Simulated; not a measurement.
# BAs monolayer under uniaxial strain along a, the zigzag direction, with the width clamped

Aim: how do the optical modes of BAs monolayer shift and split under this strain?

Calculated with an electronic-structure code; DFT PBE, scalar-relativistic, plane waves, PAW; PAW set soft_1.

Most raw output is cut from this account.

## Step 1: The structure

The cell holds 2 atoms: 1 B and 1 As. Cell: a = 3.390 Å, b = 3.390 Å, c = 23.800 Å, α = 90.0°, β = 90.0°, γ = 120.0°. Vacuum lies along c. The height across the vacuum is the one that the program set for its solve, not the one typed.

## Step 2: Bringing the structure to rest

The cell and atoms are relaxed, since residual forces and stress would shift the frequencies. The program lengthens the typed cell of 20.0 Å along the normal to 23.8 Å, as its cut-off of the electrostatics needs, and moves no atom.

input.yaml

```yaml
crystal:
  lattice:
    - [3.39, 0.0, 0.0]
    - [-1.695, 2.93583, 0.0]
    - [0.0, 0.0, 20.0]
  atoms:
    - { symbol: B, position: [0.333333, 0.666667, 0.5] }
    - { symbol: As, position: [0.666667, 0.333333, 0.5] }
  periodic: [true, true, false]
kpoints:
  mp_grid: { grid: [9, 9, 1] }
hamiltonian:
  xc: pbe
  pseudopotentials: { kind: paw, paw: { folder: soft_1 } }
scf:
  occupations: { method: gaussian, width: 0.02 }
output:
  forces: true
  stress: true
  eigenvalues: true
  write_density: true
  write_potential: true
  elf: true
  volumetric_format: npy
relax:
  adjacent_minimum: "off"
  f_tol: 0.005
  max_steps: 80
  cell: { stress_2d_tol: 0.02 }
```

On the command line:

```bash
dft run input.yaml --threads 4 --pin off --max-ram 16384MiB --backend cpu --events-out ev --progress --plain --runs-dir out
```

The job ended after 4.1 s (4 threads of Arm Neoverse V2, shared host; peak memory 0.47 GiB; 15 s of CPU time).

Step by step:

```csv
step,energy less that of the first step (eV),largest force component (eV/Å),volume (Å³)
1,0.0000,0.0000,236.87
2,-0.0002,0.0000,236.44
3,-0.0003,0.0000,236.10
4*,-0.0003,0.0000,236.10
```

Relaxation steps marked * repeat the geometry before them on a plane-wave basis chosen anew for their cell, so energy and pressure can jump there.

Forces are held to the 12 operations that the run works with; a distortion that breaks them can't arise in this run.

```csv
cell as run,before,after,change
a (Å),3.390,3.384,-0.2 %
b (Å),3.390,3.384,-0.2 %
```

Final coordinates:

```
B As
1.0
     3.38447    0.00000    0.00000
    -1.69223    2.93104    0.00000
     0.00000    0.00000   23.80000
B As
1 1
Direct
  0.33333 0.66667 0.42017
  0.66667 0.33333 0.42017
```

Numbers from this step:

```
gap on the k-mesh : 0.7552 eV
area per atom     : 4.96 Å²
```

Electrostatic potential energy in the ab plane at fractional z = 0.420, with atoms of B and As within 0.2 Å of it. With pseudopotentials it is smooth inside the atoms' cores, unlike the true potential.

Ten even steps from '0' (-47 eV) to '9' (17 eV):
```
66666655555666666
66666543345666666
66665310135666666
66652000025666666
66530000035665555
55410000145544444
45300000354333333
45310013543345433
45432345434677643
45555554347999743
56666653369999633
66666643479997434
66666543579975345
66666543467643456
66666543344334566
66666543333345666
66666654444566666
```
Columns run along a (3.4 Å; values clipped at the 3rd and 97th percentile), rows up along b (3.4 Å). Atoms in or near the plane, at fractional coordinates: B at (0.33, 0.67), As at (0.67, 0.33).

ELF in the ab plane at fractional z = 0.420, with atoms of B and As within 0.2 Å of it. It is the smooth field of the valence electrons, not physical close to the nuclei.

Ten even steps from '_' (0.00) to '@' (0.90):
```
____..--++##@@@@@@@@@@##++--..____
__..::==**%%@@@@@@@@%%**==::..____
::--==++**************++==--::....
==++****++::....::++****++==------
**##%%**::______::**%%##**++====++
%%@@@@**..____..**@@@@%%**++++++##
@@@@@@**..__..**@@@@@@##**++++**##
@@@@@@**::::**@@@@@@%%**==--==**%%
@@@@@@**++**@@@@@@%%**--....--**%%
@@@@%%****%%@@@@%%**::______::**%%
%%##**++**##%%##**--________--**##
**++====++******==..______..==****
==--::--==++++++--..____..--++++++
::....::--==++++==--::--==++++==--
______..--==++************++==--..
______..--++####%%%%%%##**++--..__
______::==**%%@@@@@@@@%%**==::____
```
Columns run along a (3.4 Å), rows up along b (3.4 Å). Atoms in or near the plane, at fractional coordinates: B at (0.33, 0.67), As at (0.67, 0.33).

Valence density in the ab plane at fractional z = 0.420, with atoms of B and As within 0.2 Å of it. It is the smooth field of the valence electrons, not physical close to the nuclei.

Values in e/Å³, 14 rows by 14 columns, each cell a mean:
```
 0  0  0  0  0  1  1  1  1  0  0  0  0  0
 0  0  0  0  1  1  1  1  1  0  0  0  0  0
 0  0  0  1  1  1  1  1  1  0  0  0  0  0
 0  0  1  1  1  1  1  1  1  0  0  0  0  0
 1  1  1  1  0  0  1  1  1  1  1  1  0  1
 1  1  1  1  1  1  1  1  1  1  1  1  1  1
 1  1  1  1  1  1  1  1  1  3  6  5  2  1
 1  1  1  1  1  1  1  1  4 15 20 12  4  1
 1  0  0  0  0  1  1  3 14 35 33 14  3  1
 0  0  0  0  0  1  1  7 23 37 22  6  1  1
 0  0  0  0  0  1  2  6 15 15  6  2  1  0
 0  0  0  0  0  1  1  3  5  3  1  1  0  0
 0  0  0  0  0  1  1  1  1  1  1  0  0  0
 0  0  0  0  0  1  1  1  1  1  0  0  0  0
```
Columns run along a (3.4 Å), rows up along b (3.4 Å). Atoms in or near the plane, at fractional coordinates: B at (0.33, 0.67), As at (0.67, 0.33).

## Step 3: Tight relaxation

Phonons need small forces and stress, so the relaxation is finished with tight tolerances on 9×9×1 k points.

input.yaml, the sections that differ from step 2:

```yaml
crystal:
  lattice:
    - [3.3844683208, 0.0, 0.0]
    - [-1.6922341604, 2.9310355441, 0.0]
    - [0.0, 0.0, 23.8]
  atoms:
    - { symbol: B, position: [0.3333333333, 0.6666666667, 0.4201680672] }
    - { symbol: As, position: [0.6666666667, 0.3333333333, 0.4201680672] }
  periodic: [true, true, false]
scf:
  occupations: { method: fixed }
relax:
  adjacent_minimum: "off"
  f_tol: 0.001
  max_steps: 60
  cell: { stress_2d_tol: 0.002 }
# kpoints, hamiltonian, output: as in step 2
```

It took 2.3 s on 4 threads; peak memory 0.46 GiB; 8.1 s of CPU time.

Little changed from the start: no atom moved by 0.005 Å and no cell edge by 0.1 %.

Valence density in the ab plane at fractional z = 0.420, with atoms of B and As within 0.2 Å of it. It is the smooth field of the valence electrons, not physical close to the nuclei.

Values in e/Å³, 14 rows by 14 columns, each cell a mean:
```
 0  0  0  0  0  1  1  1  1  0  0  0  0  0
 0  0  0  0  1  1  1  1  1  0  0  0  0  0
 0  0  0  1  1  1  1  1  1  0  0  0  0  0
 0  0  1  1  1  1  1  1  1  0  0  0  0  0
 1  1  1  1  0  0  1  1  1  1  1  1  0  1
 1  1  1  1  1  1  1  1  1  1  1  1  1  1
 1  1  1  1  1  1  1  1  1  3  6  5  2  1
 1  1  1  1  1  1  1  1  4 15 20 12  4  1
 1  0  0  0  0  1  1  3 14 35 33 14  3  1
 0  0  0  0  0  1  1  7 23 37 22  6  1  1
 0  0  0  0  0  1  2  6 15 15  6  2  1  0
 0  0  0  0  0  1  1  3  5  3  1  1  0  0
 0  0  0  0  0  1  1  1  1  1  1  0  0  0
 0  0  0  0  0  1  1  1  1  1  0  0  0  0
```
Columns run along a (3.4 Å), rows up along b (3.4 Å). Atoms in or near the plane, at fractional coordinates: B at (0.33, 0.67), As at (0.67, 0.33).

ELF in the ab plane at fractional z = 0.420, with atoms of B and As within 0.2 Å of it. It is the smooth field of the valence electrons, not physical close to the nuclei.

Ten even steps from '_' (0.00) to '@' (0.90):
```
____..--++##@@@@@@@@@@##++--..____
__..::==**%%@@@@@@@@%%**==::..____
::--==++**************++==--::....
==++****++::....::++****++==------
**##%%**::______::**%%##**++====++
%%@@@@**..____..**@@@@%%**++++++##
@@@@@@**..__..**@@@@@@##**++++**##
@@@@@@**::::**@@@@@@%%**==--==**%%
@@@@@@**++**@@@@@@%%**--....--**%%
@@@@%%****%%@@@@%%**::______::**%%
%%##**++**##%%##**--________--**##
**++====++******==..______..==****
==--::--==++++++--..____..--++++++
::....::--==++++==--::--==++++==--
______..--==++************++==--..
______..--++####%%%%%%##**++--..__
______::==**%%@@@@@@@@%%**==::____
```
Columns run along a (3.4 Å), rows up along b (3.4 Å). Atoms in or near the plane, at fractional coordinates: B at (0.33, 0.67), As at (0.67, 0.33).

Electrostatic potential energy in the ab plane at fractional z = 0.420, with atoms of B and As within 0.2 Å of it. With pseudopotentials it is smooth inside the atoms' cores, unlike the true potential.

Values in eV, 14 rows by 14 columns, each cell a mean:
```
 -3  -3  -4  -6  -9 -13 -16 -15 -12  -8  -5  -4  -3  -3
 -3  -4  -5  -9 -17 -27 -30 -25 -15  -8  -5  -4  -3  -3
 -5  -6  -9 -20 -35 -43 -44 -34 -18  -8  -5  -5  -5  -5
 -7  -9 -18 -36 -46 -47 -46 -35 -17  -8  -7  -9  -9  -8
-11 -13 -28 -44 -47 -47 -43 -27 -13 -12 -16 -19 -19 -16
-16 -18 -33 -45 -47 -43 -31 -18 -17 -22 -22 -22 -23 -23
-18 -17 -28 -38 -37 -28 -19 -19 -22 -15  -7  -9 -17 -23
-16 -13 -18 -21 -19 -14 -18 -21 -11   7  11   5 -13 -23
-12  -9  -9 -10  -9 -14 -21 -14   7  16  17   7 -15 -22
 -7  -6  -5  -6  -8 -18 -21  -5  13  17  11  -6 -21 -17
 -5  -4  -4  -5 -10 -21 -20  -5   9   9  -6 -20 -19 -10
 -4  -3  -4  -5 -11 -21 -22 -15 -10 -14 -21 -19 -11  -6
 -3  -3  -4  -5 -10 -19 -23 -23 -22 -22 -17 -10  -6  -4
 -3  -3  -4  -5  -8 -14 -18 -20 -18 -13  -8  -5  -4  -3
```
Columns run along a (3.4 Å; values clipped at the 3rd and 97th percentile), rows up along b (3.4 Å). Atoms in or near the plane, at fractional coordinates: B at (0.33, 0.67), As at (0.67, 0.33).

The forces vanish by symmetry, within the tolerances set.

## Step 4: Modes at rest

Phonons follow from the second derivative of the energy, found here by linear response.

The modes at rest are the reference of the series.

input.yaml, the sections that differ from step 3:

```yaml
output:
  eigenvalues: true
phonons:
  method: dfpt
# crystal, kpoints, hamiltonian, scf: as in step 3
# relax: removed
```

Elapsed: 8.2 s, on 4 threads; peak memory 0.7 GiB.

Numbers from this step:

```yaml
sum_rule_residual_before_enforcement: 2.95e-4 eV/Å²
point_group: -6m2
highest_optical_mode_at_the_zone_centre_no_lo_to_term: 805.4 cm⁻¹
lowest_optical_zone_centre_mode: 185.8 cm⁻¹
```

Without the LO-TO term. Patterns of degenerate modes are one choice out of their space. The modes at Γ (shares of kinetic energy by element, %):

```csv
mode,frequency (cm⁻¹),symmetry,B %,As %
1,0.0,acoustic,13,87
2,0.0,acoustic,13,87
3,0.0,acoustic,13,87
4,185.8,A2'',87,13
5,805.4,E',87,13
6,805.4,E',87,13
```

Displacements in mode 4 (185.8 cm⁻¹), the largest set to 1:
```
B1   0.00  0.00  1.00
As2  0.00  0.00 -0.14
```

Displacements in mode 5 (805.4 cm⁻¹), the largest set to 1:
```
B1   0.00  1.00  0.00
As2  0.00 -0.14  0.00
```

Before it was imposed, the acoustic sum rule was missed by 2.9e-4 eV/Å². Small misses are needed for a sound result but don't prove that mesh and cutoff are converged. The lowest optical mode is real, 186 cm⁻¹.

## Step 5: Relaxation of a member: uniaxial strain of +5 % along a, the zigzag direction, with the width clamped

The cell takes a uniaxial strain of +5 % along a, the zigzag direction, with the width clamped. The cell is held, and the atoms relax in it.

input.yaml, the sections that differ from step 4:

```yaml
crystal:
  lattice:
    - [3.5536917368, 0.0, 0.0]
    - [-1.7768458684, 2.9310355441, 0.0]
    - [0.0, 0.0, 23.8]
  atoms:
    - { symbol: B, position: [0.3319083348, 0.6638166695, 0.4201680672] }
    - { symbol: As, position: [0.6680916652, 0.3361833305, 0.4201680672] }
  periodic: [true, true, false]
scf:
  occupations: { method: gaussian, width: 0.02 }
output:
  forces: true
  stress: true
  eigenvalues: true
relax:
  adjacent_minimum: "off"
  f_tol: 0.001
  max_steps: 60
# kpoints, hamiltonian: as in step 4
# phonons: removed
```

It took 7 s on 4 threads; peak memory 0.51 GiB; 26 s of CPU time.

No atom moved by 0.005 Å in the relaxation.

Numbers from this step:

| Quantity | Value |
| --- | --- |
| gap on the k-mesh | 0.8373 eV |
| area per atom | 5.208 Å² |

The largest force component left is 0.020 meV/Å.

## Step 6: Zone-centre modes of the member: uniaxial strain of +5 % along a, the zigzag direction, with the width clamped

The zone-centre modes follow for uniaxial strain of +5 % along a, the zigzag direction, with the width clamped.

input.yaml, the sections that differ from step 5:

```yaml
crystal:
  lattice:
    - [3.5536917368, 0.0, 0.0]
    - [-1.7768458684, 2.9310355441, 0.0]
    - [0.0, 0.0, 23.8]
  atoms:
    - { symbol: B, position: [0.331632063, 0.6632641259, 0.4201680672] }
    - { symbol: As, position: [0.668367937, 0.3367358741, 0.4201680672] }
  periodic: [true, true, false]
scf:
  occupations: { method: fixed }
output:
  eigenvalues: true
phonons:
  method: dfpt
# kpoints, hamiltonian: as in step 5
# relax: removed
```

The job ended after 12 s (4 threads; peak memory 0.72 GiB).

Numbers from this step:

```yaml
sum_rule_residual_before_enforcement: 2.65e-4 eV/Å²
point_group: mm2
highest_optical_mode_at_the_zone_centre_no_lo_to_term: 752.2 cm⁻¹
lowest_optical_zone_centre_mode: 193.5 cm⁻¹
```

Without the LO-TO term. Patterns of degenerate modes are one choice out of their space. The modes at Γ (shares of kinetic energy by element, %):

```
mode  frequency (cm⁻¹)  symmetry  B %  As %
   1               0.0  acoustic   13    87
   2               0.0  acoustic   13    87
   3               0.0  acoustic   13    87
   4             193.5        B1   87    13
   5             709.6        B2   87    13
   6             752.2        A1   87    13
```

Displacements in mode 4 (193.5 cm⁻¹), the largest set to 1:
```
B1   0.00  0.00  1.00
As2  0.00  0.00 -0.14
```

Displacements in mode 6 (752.2 cm⁻¹), the largest set to 1:
```
B1   0.00  1.00  0.00
As2  0.00 -0.14  0.00
```

The lowest optical mode is real, 193 cm⁻¹, and the highest lies at 752.2 cm⁻¹.

Between step 4 and this run (strain 5 %) the value for the highest optical mode at the zone centre (no LO-TO term) moves from 805 cm⁻¹ to 752 cm⁻¹ (-7 %).

## Step 7: A member of the series: uniaxial strain of -3 % along a, the zigzag direction, with the width clamped

The cell takes a uniaxial strain of -3 % along a, the zigzag direction, with the width clamped. The cell is held, and the atoms relax in it.

input.yaml, the sections that differ from step 6:

```yaml
crystal:
  lattice:
    - [3.2829342712, 0.0, 0.0]
    - [-1.6414671356, 2.9310355441, 0.0]
    - [0.0, 0.0, 23.8]
  atoms:
    - { symbol: B, position: [0.3342331452, 0.6684662904, 0.4201680672] }
    - { symbol: As, position: [0.6657668548, 0.3315337096, 0.4201680672] }
  periodic: [true, true, false]
scf:
  occupations: { method: gaussian, width: 0.02 }
output:
  forces: true
  stress: true
  eigenvalues: true
relax:
  adjacent_minimum: "off"
  f_tol: 0.001
  max_steps: 60
# kpoints, hamiltonian: as in step 6
# phonons: removed
```

It took 7.3 s on 4 threads; peak memory 0.49 GiB.

Relaxation path:

| step | energy less that of the first step (eV) | largest force component (eV/Å) |
| --- | --- | --- |
| 1 | 0.0000 | 0.1436 |
| 2 | -0.0003 | 0.0670 |
| 3 | -0.0004 | 0.0014 |
| 4 | -0.0004 | 0.0014 |
| 5 | -0.0004 | 0.0000 |

Forces are held to the 4 operations that the run works with; a distortion that breaks them can't arise in this run.

This step gave:

```
gap on the k-mesh : 0.7361 eV
area per atom     : 4.811 Å²
```

The largest force component left is 0.021 meV/Å.

## Step 8: Modes of this member: uniaxial strain of -3 % along a, the zigzag direction, with the width clamped

The zone-centre modes follow for uniaxial strain of -3 % along a, the zigzag direction, with the width clamped.

input.yaml, the sections that differ from step 7:

```yaml
crystal:
  lattice:
    - [3.2829342712, 0.0, 0.0]
    - [-1.6414671356, 2.9310355441, 0.0]
    - [0.0, 0.0, 23.8]
  atoms:
    - { symbol: B, position: [0.3347266725, 0.6694533449, 0.4201680672] }
    - { symbol: As, position: [0.6652733275, 0.3305466551, 0.4201680672] }
  periodic: [true, true, false]
scf:
  occupations: { method: fixed }
output:
  eigenvalues: true
phonons:
  method: dfpt
# kpoints, hamiltonian: as in step 7
# relax: removed
```

Wall time 11 s (4 threads); peak memory 0.69 GiB; 42 s of CPU time.

Numbers from this step:

```yaml
sum_rule_residual_before_enforcement: 8.58e-5 eV/Å²
highest_optical_mode_at_the_zone_centre_no_lo_to_term: 858.8 cm⁻¹
lowest_optical_zone_centre_mode: 170.4 cm⁻¹
```

Without the LO-TO term. Patterns of degenerate modes are one choice out of their space. The modes at Γ (shares of kinetic energy by element, %):

```csv
mode,frequency (cm⁻¹),symmetry,B %,As %
1,0.0,acoustic,13,87
2,0.0,acoustic,13,87
3,0.0,acoustic,13,87
4,170.4,B1,87,13
5,847.5,A1,87,13
6,858.8,B2,87,13
```

The lowest optical mode is real, 170 cm⁻¹, and the highest lies at 858.8 cm⁻¹.

For the highest optical mode at the zone centre (no LO-TO term), step 4 gave 805 cm⁻¹; this run, with strain -3 %, gives 859 cm⁻¹ (+7 %).

## Step 9: All members side by side

The members are set side by side, also those not shown above.

Energies are extrapolated to zero smearing, and E0 is that at rest; the cell is clamped and the atoms are relaxed. State of the crystal along the series:

| strain (%) | E - E0 (meV/atom) | gap on mesh (eV) |
| --- | --- | --- |
| -3 | 18.46 | 0.7361 |
| -2 | 8.058 | 0.7401 |
| -1 | 1.976 | 0.7464 |
| 0 | 0 | 0.7552 |
| 1 | 1.907 | 0.7665 |
| 2 | 7.483 | 0.7804 |
| 3 | 16.51 | 0.7968 |
| 4 | 28.8 | 0.8158 |
| 5 | 44.12 | 0.8373 |

Optical modes are counted from below at rest and tracked from member to member by their patterns, and modes that stay within 0.3 cm⁻¹ of each other stand once; labels, where given, are those at rest, then, where named, those of the strained cell; the cell is clamped and the atoms are relaxed. Optical modes along the series:

```
strain (%)  optical mode 1 A2'' (cm⁻¹)  optical mode 2 E' single part (cm⁻¹)  optical mode 3 E' to A1 single part (cm⁻¹)
        -3                       170.4                                 858.8                                       847.5
        -2                       176.5                                 841.5                                       832.6
        -1                       181.6                                 823.6                                       818.5
         0                       185.8                                 805.4                                       805.4
         1                         189                                 786.8                                       793.2
         2                       191.4                                 767.9                                       781.8
         3                       192.9                                 748.7                                       771.2
         4                       193.6                                 729.2                                       761.3
         5                       193.5                                 709.6                                       752.2
```

Value and slope at zero strain of a cubic (a lower polynomial where under five rows exist) through the rows within 2 % of rest. Slopes at rest:

```csv
mode,frequency (cm⁻¹),shift per percent of strain (cm⁻¹)
optical mode 1 A2'',185.8,3.69
optical mode 2 E' single part,805.4,-18.42
optical mode 3 E' to A1 single part,805.4,-12.67
```

## Step 10: Outcome

- members: 9
- highest optical mode at the zone centre (no LO-TO term), at rest: 805.4 cm⁻¹
- optical mode 1 A2'', shift per percent: 3.69 cm⁻¹
- optical mode 2 E' single part, shift per percent: -18.42 cm⁻¹
- optical mode 3 E' to A1 single part, shift per percent: -12.67 cm⁻¹

**Reading.** The strain lowers the symmetry: the level at 805.4 cm⁻¹ splits, into 709.6 and 752.2 cm⁻¹ at +5 %. Within 2 % of rest optical mode 1 A2'' bends away from a straight line, so a single slope holds only near rest. The fastest shift in the table of slopes is -18.4 cm⁻¹ for each percent (optical mode 2 E' single part). The width is clamped, so the contraction across the strain that a free sheet shows is left out. These are harmonic frequencies at zero temperature: anharmonic shifts, linewidths and thermal expansion are left out. The starting cell was built on a prototype and not taken from a measurement. Only the zone centre was solved, so an instability at another wavevector cannot show here. In a sheet the LO-TO splitting vanishes at the zone centre, so no such term is missing here.

[Logs are printed without paths, hosts, clocks, repeated set-up lines and the standing remarks that a program may print on its own settings, such as how far it seeks lower states.]

[Hosts, paths, dates, database ids (printed as entryN), source tags and the programs' standing remarks are cut or masked in the printed files.]
